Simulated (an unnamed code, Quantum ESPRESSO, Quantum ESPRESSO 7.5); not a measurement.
# Thickness dependence of 2H-CrSe2

Aim: screening, gap and ionisation potential of 2H-CrSe2 against the number of layers.

Program: Quantum ESPRESSO 7.5. Level of theory: plane-wave DFT, PBE, GBRV ultrasoft pseudopotentials (geometry by the unnamed code with PAW datasets; geometry under PBE and PBE-D3(BJ)). Results are calculated unless marked as measured.

### Step 1. Starting point

The cell holds 3 atoms: 2 Se and 1 Cr. Its edges and angles: a = 3.210 Å, b = 3.210 Å, c = 20.269 Å, α = 90.0°, β = 90.0°, γ = 120.0°. It derives from CrSe2. Vacuum lies along c.

This sheet is a model structure: its symmetry is held, and its stability is not tested here.

This run has no spin polarisation, although Cr can carry a moment. A spin-polarised state was not tried and may lie lower.

### Step 2. Relaxation with the unnamed code, 1 layer

The geometry comes first, from a plane-wave PAW code, so that the later runs on this slab share one structure.

Contents of input.yaml:

```yaml
crystal:
  lattice:
    - [3.21, 0.0, 0.0]
    - [-1.605, 2.7799415461, 0.0]
    - [0.0, 0.0, 20.2687251337]
  atoms:
    - { symbol: Se, position: [0.3333333333, 0.6666666667, 0.4193653002] }
    - { symbol: Cr, position: [0.0, 0.0, 0.5] }
    - { symbol: Se, position: [0.3333333333, 0.6666666667, 0.5806346998] }
kpoints:
  mp_grid: { grid: [12, 12, 1] }
hamiltonian:
  xc: pbe
scf:
  occupations: { method: fermi_dirac, width: 0.05 }
  convergence: { dr2_threshold: 1.0e-08 }
efield:
  axis: 3
  dipole_correction: true
  ramp_position: 0.97
  ramp_width: 0.04
relax:
  f_tol: 0.01
  cell: { fix: [c, alpha, beta] }
output:
  write_potential: true
  write_density: true
  volumetric_format: npy
```

Command:

```console
> dft run input.yaml --threads 4 --pin off --max-ram 16384MiB --backend cpu --events-out ev --progress --plain --runs-dir out
```

Numbers of over 12 decimals in the logs are rounded to 6 here.

What it wrote:

```text
Warning: relax.cell: scf.convergence.dr2_threshold = 1e-8 eV is looser than the 3e-10 eV advised for a relaxation that steers and ends on the stress (1e-10 eV for each atom of the cell: 3). What an SCF threshold leaves in a stress goes as its square root, and in the free energy as the threshold itself, and one threshold admits the most on a small cell: [figures from the program's tests cut] Set scf.convergence.dr2_threshold to 3e-10 eV or tighter. The threshold is an SCF's pass mark: one that does not reach it within its budget of iterations ends unconverged, or closes short of it on a stop that the run arms, and scf.convergence.dr2_threshold's page says what that costs each kind of run
Engine: dft, aarch64-unknown-linux-gnu
Pseudopotentials: kind: paw
Pseudopotential: Se, paw, valence charge 16, recommended cutoff 420 eV (normal), Se.paw
Pseudopotential: Cr, paw, valence charge 14, recommended cutoff 420 eV (normal), Cr.paw
Functional definition: PBE
  parameter kappa = 0.804
  parameter beta = 0.066725
  exchange = pbe_x(kappa = kappa, mu = beta*pi^2/3)
  correlation = pbe_c(beta = beta)
Crystal: 3 atoms, lattice volume = 180.870 Å³
Basis set: ecut = 420 eV, 3583 PW (Γ), exchange–correlation on 48×48×288 points (8 copies of the dense FFT grid, shifted against one another)
Bands: 28, of which v1, the nominal top of the filled ones, is band 23 counted from 1 (22 counted from 0)
Symmetry: 6 space group operations
k-points: 19 of 144 (time reversal used)
Non-local potential: Se, projectors of the file, l = 0: 2, l = 1: 2, l = 2: 3, l = 3: 1
Non-local potential: Cr, projectors of the file, l = 0: 3, l = 1: 2, l = 2: 3, l = 3: 1
PAW form: soft (Blöchl's): semilocal exchange-correlation on the pseudo side does not see the compensation charge
PAW one-centre angular grid: Se, 590 points (default); XC on 64 Gauss nodes
PAW one-centre angular grid: Cr, 590 points (default); XC on 64 Gauss nodes
Initial density: superposition of atomic densities (neutral atoms: chi_scale 0, normalization atom), corrected by the library's trained network
Initial wavefunctions: pseudopotential atomic-orbital guess
Functional: x = pbe(κ = 0.804, μ = 0.219515), c = pbe(β = 0.066725)
SCF iter   1: F=—  HF=-14317.288570 eV  |F-HF|=—  |Δ(HF+E_count)|=         —  Δρ=3.37e-3  dr2=2.36e-2  ethr=1.77e-3  p=0.000 e·Å  D=1.10e-4 V/Å  ΔV_dip=-0.00 eV  dr2_dipole=2.16e-7  V_vac-E_F(+/−)=4.53/4.53 eV  ⟨swp⟩=8.4  Hψ=2543  notcnv=0
efield: sawtooth ramp at fractional position 0.9700 (set: `efield.ramp_position`, or a place that a band, a saddle search or an elastic batch's reference lends), width 0.0400; the density the first Hamiltonian is built on has a dipole p = 0.000 e·Å; the dipole correction subtracts the counter field D = 1.10e-4 V/Å, which shifts the + side's vacuum level by -0.00 eV against the − side's; the planar-averaged density in the ramp window peaks in size at 2.6e-5 e/Å³
preconditioner: auto → none  [insulator: Δε(μ)=0.798 eV  Ē_g=7.408 eV  σ=0.050 eV  W_gap=1.00  n_scr=14 (ndim 8)  ℏωp=11.7 eV  f_vac=0.666  D(μ)=0.00/eV (n_scr^D=0)  ε∞_Penn≈3.5]
SCF iter   2: F=—  HF=-14317.335290 eV  |F-HF|=—  |Δ(HF+E_count)|=   4.67e-2  Δρ=1.45e-2  dr2=6.78e-1  ethr=5.14e-5  p=-0.000 e·Å  D=-2.18e-4 V/Å  ΔV_dip=0.00 eV  dr2_dipole=6.63e-6  V_vac-E_F(+/−)=5.07/5.06 eV  ⟨swp⟩=2.9  Hψ=1139  notcnv=0  defer=2
SCF iter   3: F=—  HF=-14317.289638 eV  |F-HF|=—  |Δ(HF+E_count)|=   4.57e-2  Δρ=2.28e-3  dr2=1.10e-2  ethr=5.14e-5  p=0.000 e·Å  D=7.49e-5 V/Å  ΔV_dip=-0.00 eV  dr2_dipole=1.14e-7  V_vac-E_F(+/−)=4.66/4.66 eV  ⟨swp⟩=2.4  Hψ=892  notcnv=0  defer=2
SCF iter   4: F=—  HF=-14317.290014 eV  |F-HF|=—  |Δ(HF+E_count)|=   3.75e-4  Δρ=4.10e-4  dr2=4.17e-4  ethr=2.39e-5  p=0.000 e·Å  D=2.17e-5 V/Å  ΔV_dip=-0.00 eV  dr2_dipole=2.72e-8  V_vac-E_F(+/−)=4.72/4.72 eV  ⟨swp⟩=2.1  Hψ=796  notcnv=0  defer=2
SCF iter   5: F=—  HF=-14317.290100 eV  |F-HF|=—  |Δ(HF+E_count)|=   8.67e-5  Δρ=1.78e-4  dr2=5.27e-5  ethr=9.06e-7  p=-0.000 e·Å  D=-5.39e-5 V/Å  ΔV_dip=0.00 eV  dr2_dipole=2.38e-7  V_vac-E_F(+/−)=4.76/4.75 eV  ⟨swp⟩=2.9  Hψ=836  notcnv=0  defer=2
SCF iter   6: F=—  HF=-14317.290161 eV  |F-HF|=—  |Δ(HF+E_count)|=   6.08e-5  Δρ=6.88e-5  dr2=8.06e-5  ethr=1.14e-7  p=0.000 e·Å  D=4.90e-4 V/Å  ΔV_dip=-0.01 eV  dr2_dipole=2.27e-5  V_vac-E_F(+/−)=4.75/4.76 eV  ⟨swp⟩=2.2  Hψ=709  notcnv=0  defer=2
SCF iter   7: F=—  HF=-14317.290161 eV  |F-HF|=—  |Δ(HF+E_count)|=   5.05e-7  Δρ=4.56e-5  dr2=2.58e-5  ethr=1.14e-7  p=-0.000 e·Å  D=-2.72e-4 V/Å  ΔV_dip=0.01 eV  dr2_dipole=6.70e-6  V_vac-E_F(+/−)=4.76/4.76 eV  ⟨swp⟩=2.0  Hψ=612  notcnv=0  defer=2
SCF iter   8: F=—  HF=-14317.290149 eV  |F-HF|=—  |Δ(HF+E_count)|=   1.11e-5  Δρ=1.62e-5  dr2=2.21e-6  ethr=5.60e-8  p=-0.000 e·Å  D=-8.33e-5 V/Å  ΔV_dip=0.00 eV  dr2_dipole=5.34e-7  V_vac-E_F(+/−)=4.76/4.76 eV  ⟨swp⟩=1.5  Hψ=539  notcnv=0  defer=2
SCF iter   9: F=—  HF=-14317.290139 eV  |F-HF|=—  |Δ(HF+E_count)|=   1.02e-5  Δρ=2.50e-6  dr2=7.00e-8  ethr=4.81e-9  p=-0.000 e·Å  D=-6.58e-6 V/Å  ΔV_dip=0.00 eV  dr2_dipole=1.53e-8  V_vac-E_F(+/−)=4.76/4.76 eV  ⟨swp⟩=2.0  Hψ=662  notcnv=0  defer=2
SCF iter  10: F=-14317.290139 eV  HF=-14317.290139 eV  |F-HF|=1.54e-9  |Δ(HF+E_count)|=   7.41e-9  Δρ=6.37e-7  dr2=2.56e-9  ethr=2.17e-11  p=-0.000 e·Å  D=-4.94e-7 V/Å  ΔV_dip=0.00 eV  dr2_dipole=2.96e-10  V_vac-E_F(+/−)=4.76/4.76 eV  ⟨swp⟩=8.1  Hψ=3298  notcnv=0
SCF 1 converged in 10 iterations: F = -14317.290139 eV  dr2 = 2.56e-9
  greatest PAW one-centre occupation: 1.000 electrons in one spin orbital (limit 2), on the Cr atom at site 1 (counted from 0), in its partial waves of l = 0
relax step   1: F+E_penalty+E_count = -14317.29013922 eV  Δ(F+E_penalty+E_count) = +0.000e0 eV  max|allowed force component| = 8.844e-1 eV/Å  Δτ_max = 0.0000 Å  P = -1.327 GPa  Ω = 180.870 Å³  fix = [c, alpha, beta]  reactions: c -2.561 GPa  (10 SCF iters, accepted)
Crystal: 3 atoms, lattice volume = 185.700 Å³
Basis set: ecut = 420 eV, 3691 PW (Γ), exchange–correlation on 48×48×288 points (8 copies of the dense FFT grid, shifted against one another)
Initial density: handed on by an earlier stage of this run
Initial wavefunctions: those handed on with the density
iter 1 solved again at ethr=2.83e-4 eV; its pass at ethr=3.10e-3 eV (dr2=1.30e-1 eV) is discarded
SCF iter   1: F=—  HF=-14317.332836 eV  |F-HF|=—  |Δ(HF+E_count)|=         —  Δρ=7.64e-3  dr2=1.31e-1  ethr=2.83e-4  p=0.000 e·Å  D=1.56e-5 V/Å  ΔV_dip=-0.00 eV  dr2_dipole=6.59e-11  V_vac-E_F(+/−)=5.03/5.03 eV  ⟨swp⟩=1.9  Hψ=2945  notcnv=0
[...]
SCF iter   7: F=—  HF=-14317.348168 eV  |F-HF|=—  |Δ(HF+E_count)|=   7.88e-6  Δρ=4.11e-5  dr2=3.30e-5  ethr=3.65e-9  p=-0.000 e·Å  D=-3.42e-4 V/Å  ΔV_dip=0.01 eV  dr2_dipole=9.26e-6  V_vac-E_F(+/−)=4.89/4.88 eV  ⟨swp⟩=3.0  Hψ=769  notcnv=0  defer=3
SCF iter   8: F=—  HF=-14317.348165 eV  |F-HF|=—  |Δ(HF+E_count)|=   3.22e-6  Δρ=1.04e-5  dr2=9.78e-7  ethr=3.65e-9  p=0.000 e·Å  D=5.83e-5 V/Å  ΔV_dip=-0.00 eV  dr2_dipole=2.43e-7  V_vac-E_F(+/−)=4.88/4.88 eV  ⟨swp⟩=2.8  Hψ=698  notcnv=0  defer=3
SCF iter   9: F=—  HF=-14317.348165 eV  |F-HF|=—  |Δ(HF+E_count)|=   9.38e-8  Δρ=2.05e-6  dr2=1.03e-8  ethr=2.13e-9  p=0.000 e·Å  D=6.53e-6 V/Å  ΔV_dip=-0.00 eV  dr2_dipole=1.57e-9  V_vac-E_F(+/−)=4.88/4.88 eV  ⟨swp⟩=1.9  Hψ=567  notcnv=0  defer=3
SCF iter  10: F=-14317.348165 eV  HF=-14317.348165 eV  |F-HF|=1.27e-11  |Δ(HF+E_count)|=  2.76e-10  Δρ=3.58e-7  dr2=1.06e-10  ethr=2.17e-11  p=0.000 e·Å  D=2.07e-6 V/Å  ΔV_dip=-0.00 eV  dr2_dipole=1.49e-12  V_vac-E_F(+/−)=4.88/4.88 eV  ⟨swp⟩=9.1  Hψ=3177  notcnv=0
SCF 3 converged in 10 iterations: F = -14317.348165 eV  dr2 = 1.06e-10
relax step   3: F+E_penalty+E_count = -14317.34816509 eV  Δ(F+E_penalty+E_count) = -2.972e-2 eV  max|allowed force component| = 6.790e-2 eV/Å  Δτ_max = 0.0484 Å  P = -0.171 GPa  Ω = 181.464 Å³  energy of the carried Pulay correction = -2.718e-5 eV  fix = [c, alpha, beta]  reactions: c -0.189 GPa  (10 SCF iters, accepted)
[...]
relax step   4: F+E_penalty+E_count = -14317.34868703 eV  Δ(F+E_penalty+E_count) = -5.219e-4 eV  max|allowed force component| = 1.140e-2 eV/Å  Δτ_max = 0.0025 Å  P = -0.032 GPa  Ω = 180.967 Å³  energy of the carried Pulay correction = -4.430e-6 eV  fix = [c, alpha, beta]  reactions: c -0.032 GPa  (9 SCF iters, accepted)
[...]
relax step   5: F+E_penalty+E_count = -14317.34871034 eV  Δ(F+E_penalty+E_count) = -2.332e-5 eV  max|allowed force component| = 1.080e-4 eV/Å  Δτ_max = 0.0004 Å  P = -0.000 GPa  Ω = 180.838 Å³  energy of the carried Pulay correction = +1.484e-6 eV  fix = [c, alpha, beta]  reactions: c -0.001 GPa  (8 SCF iters, accepted)
Initial wavefunctions: pseudopotential atomic-orbital guess (no wavefunctions were taken with the density)
iter 1 solved again at ethr=1.30e-6 eV; its pass at ethr=3.10e-3 eV (dr2=5.98e-4 eV) is discarded
SCF iter   1: F=—  HF=-14317.348720 eV  |F-HF|=—  |Δ(HF+E_count)|=         —  Δρ=2.03e-6  dr2=1.12e-8  ethr=1.30e-6  p=0.000 e·Å  D=3.88e-6 V/Å  ΔV_dip=-0.00 eV  dr2_dipole=2.04e-10  V_vac-E_F(+/−)=4.88/4.88 eV  ⟨swp⟩=3.3  Hψ=3868  notcnv=0
efield: sawtooth ramp at fractional position 0.9700 (set: `efield.ramp_position`, or a place that a band, a saddle search or an elastic batch's reference lends), width 0.0400; the density the first Hamiltonian is built on has a dipole p = 0.000 e·Å; the dipole correction subtracts the counter field D = 3.88e-6 V/Å, which shifts the + side's vacuum level by -0.00 eV against the − side's; the planar-averaged density in the ramp window peaks in size at 6.9e-6 e/Å³
eigensolver tolerance schedule: the retry pair's looser diagonalisation over-reported the residual by 53374.75 of it (diagonalisation noise at an unbounded share of the residual, at the tolerance the schedule requests for it); recorded, not acted on — ethr = c·dr2/N_el stays at c = 1.0e-1
SCF iter   2: F=—  HF=-14317.348710 eV  |F-HF|=—  |Δ(HF+E_count)|=   9.57e-6  Δρ=7.44e-6  dr2=2.26e-7  ethr=2.43e-11  p=-0.000 e·Å  D=-6.21e-6 V/Å  ΔV_dip=0.00 eV  dr2_dipole=5.99e-9  V_vac-E_F(+/−)=4.88/4.88 eV  ⟨swp⟩=4.5  Hψ=1591  notcnv=0
SCF iter   3: F=—  HF=-14317.348710 eV  |F-HF|=—  |Δ(HF+E_count)|=   1.73e-8  Δρ=2.62e-6  dr2=1.39e-8  ethr=2.43e-11  p=0.000 e·Å  D=4.33e-6 V/Å  ΔV_dip=-0.00 eV  dr2_dipole=2.47e-10  V_vac-E_F(+/−)=4.88/4.88 eV  ⟨swp⟩=2.0  Hψ=756  notcnv=0
SCF iter   4: F=-14317.348710 eV  HF=-14317.348710 eV  |F-HF|=1.37e-9  |Δ(HF+E_count)|=   1.62e-9  Δρ=7.58e-7  dr2=1.70e-9  ethr=2.17e-11  p=0.000 e·Å  D=2.33e-6 V/Å  ΔV_dip=-0.00 eV  dr2_dipole=1.04e-12  V_vac-E_F(+/−)=4.88/4.88 eV  ⟨swp⟩=8.9  Hψ=3334  notcnv=0
SCF 6 converged in 4 iterations: F = -14317.348710 eV  dr2 = 1.70e-9
relax step   6: F+E_penalty+E_count = -14317.34871034 eV  Δ(F+E_penalty+E_count) = +5.093e-11 eV  max|allowed force component| = 1.181e-4 eV/Å  Δτ_max = 0.0000 Å  P = +0.000 GPa  Ω = 180.838 Å³  fix = [c, alpha, beta]  reactions: c +0.000 GPa  stress off target by 4.57e-4 GPa on what of the cell is left free  SCF on the basis re-selected at this cell (its energy is not comparable with the rows above)  (4 SCF iters)
basis re-selected at this cell: Δ(F+E_penalty+E_count) = +5.093e-11 eV, ΔP = +0.001 GPa vs the last step (what re-selecting the basis moved, of the pressure what is left beyond the Pulay correction that the steps carried, after the strain that the cell walked since its last selection, with what the two solves' SCF thresholds leave and, on support functions, any second-order correction that the steps lacked; it is no  [...]
SCF converged after 4 iterations
Free energy (F): -14317.348710 eV
Harris-Foulkes:  -14317.348710 eV  (|F-HF|=1.37e-9)
Internal energy: -14317.348685 eV  (E = F + TS)
E sigma→0 (E₀):  -14317.348698 eV
Entropy (-TS):   -0.000025 eV (-0.008 meV/atom)
Fermi energy:    0.277978 eV
Dipole field:    D = 0.000004 V/Å  (p = 0.000004 e·Å, saw-weighted, corrected)
Work function:   Φ+ = 4.8789 eV   Φ− = 4.8790 eV
Levels:          The Fermi level and band energies are counted from a zero that moves with the ramp; work functions are not
--- Per-component energies (eV) ---
  E_band       = -1442.943973
  E_kinetic    = 581.387341
  E_local      = -47955.038603  (includes V_loc(G=0)·N_el)
  E_nonlocal   = -1111.686739
  E_hartree    = 23610.191112
  E_xc         = -348.688893
  E_vxc        = -375.340533  (∫ρ·V_xc dr)
  E_paw        = -5018.206398  (= ΣΔE_a)
  E_vpaw       = 197.356022  (= ΣTr[D̂ρ^β])
  E_aug_tail   = -0.000795  (compensation charges beyond the density's cutoff)
  E_efield     = 0.000000  (sawtooth field / dipole correction)
  E_vefield    = -0.000035  (∫n·V_field dr)
  E_ewald      = 15924.694290
  E_smearing   = -0.000025  (= −TS)
  E_closure    = 0.000000  (closes the sum)
  Σ components = -14317.348710   (vs F -14317.348710, Δ=0.00e0)
--- Forces (eV/Å), atoms counted from 1 ---
  atom   1  Se     0.00000000    -0.00000000     0.00011800
  atom   2  Cr     0.00000000     0.00000000    -0.00005633
  atom   3  Se     0.00000000    -0.00000000    -0.00006205
  max |Σ_I F_I| component: 3.80e-7 eV/Å
--- Stress (GPa, compression-positive) ---
        0.000457      -0.000000      -0.000000
        0.000000       0.000457       0.000000
        0.000000       0.000000       0.000010
  P = ⅓ Tr σ = 0.0003 GPa (0.003 kbar)
--- Band table (eV; the first three rows and the last of 19) ---
  k-point 0: bands = [... 19 lower, -1.7406, -0.9784, -0.9784, -0.2825, 2.7205, 2.7205, 2.8518, 2.8518, ... 1 higher]
  k-point 1: bands = [... 19 lower, -1.6857, -1.0972, -0.9767, -0.3023, 2.3058, 2.3677, 2.6669, 2.7649, ... 1 higher]
  k-point 2: bands = [... 19 lower, -1.5314, -1.3940, -1.1324, -0.4075, 1.6183, 1.7396, 2.2221, 2.8605, ... 1 higher]
  k-point 18: bands = [... 19 lower, -3.5083, -3.4318, -1.7326, -0.1025, 0.6565, 1.6283, 1.7278, 3.1117, ... 1 higher]
--- Relaxed structure (5 steps of the walk, 5 accepted, 1 SCFs on fresh bases) ---
  F+E_penalty+E_count = -14317.34871034 eV   max|allowed force component| = 1.181e-4 eV/Å   (the final SCF, on the basis selected at the relaxed cell)
  cell:  # Å, volume = 180.8379 Å³
    - [3.209713, 0, 0]
    - [-1.604856, 2.779693, 0]
    - [0, 0, 20.2687251337]
  atoms:
    - { symbol: Se, position: [0.333333, 0.666667, 0.422521] }
    - { symbol: Cr, position: [0, -2.8783559898885975e-17, 0.500000] }
    - { symbol: Se, position: [0.333333, 0.666667, 0.577479] }
```

It took 14 s on 4 threads of Arm Neoverse V1, shared host; peak memory 0.51 GiB; 54 s of CPU time.

Step by step:

```tsv
step	energy less that of the first step (eV)	largest force component (eV/Å)	pressure (GPa)	volume (Å³)
1	0.0000	0.8844	-1.33	180.87
2	-0.0283	0.5361	0.21	185.70
3	-0.0580	0.0679	-0.17	181.46
4	-0.0585	0.0114	-0.03	180.97
5	-0.0586	0.0001	0.00	180.84
6*	-0.0586	0.0001	0.00	180.84
```

Relaxation steps marked * repeat the geometry before them on a plane-wave basis chosen anew for their cell, so energy and pressure can jump there.

Forces are held to the 6 operations that the run works with; a distortion that breaks them can't arise in this run.

```tsv
cell as run	before	after	change
a (Å)	3.210	3.210	-0.0 %
b (Å)	3.210	3.210	-0.0 %
```

The atoms that moved most (Å, along periodic axes as changes of fractional coordinates times the final cell, across vacuum about the mean position):

```tsv
atom	dx	dy	dz	length
Se3	0.000	0.000	-0.064	0.064
Se1	0.000	0.000	0.064	0.064
```

The relaxed structure:

```xyz
3
Lattice="3.2097 0.0000 0.0000 -1.6049 2.7797 0.0000 0.0000 0.0000 20.2687" Properties=species:S:1:pos:R:3
Se    0.0000    1.8531    8.5640
Cr    0.0000    0.0000   10.1344
Se    0.0000    1.8531   11.7048
```

Numbers from this step:

* free energy: -14317.3487 eV
* Fermi energy: 0.2780 eV
* gap by band count: 0.7590 eV
* symmetry operations: 6
* dipole along the normal: 3.77e-6 e·Å
* vacuum level at the upper face over a Fermi level inside the gap: 4.879 eV
* vacuum level at the lower face over a Fermi level inside the gap: 4.879 eV

(Continued in part 2 of 8.)

[Logs are printed without paths, hosts, clocks, repeated set-up lines and the standing remarks that a program may print on its own settings, such as how far it seeks lower states.]

[Hosts, paths, dates, database ids (printed as entryN), source tags and the programs' standing remarks are cut or masked in the printed files.]

[Maps of the electrostatic potential energy from the unnamed code leave out the sawtooth potential of an applied field or a dipole correction, so their vacuum need not be flat; planar profiles and work functions include it.]
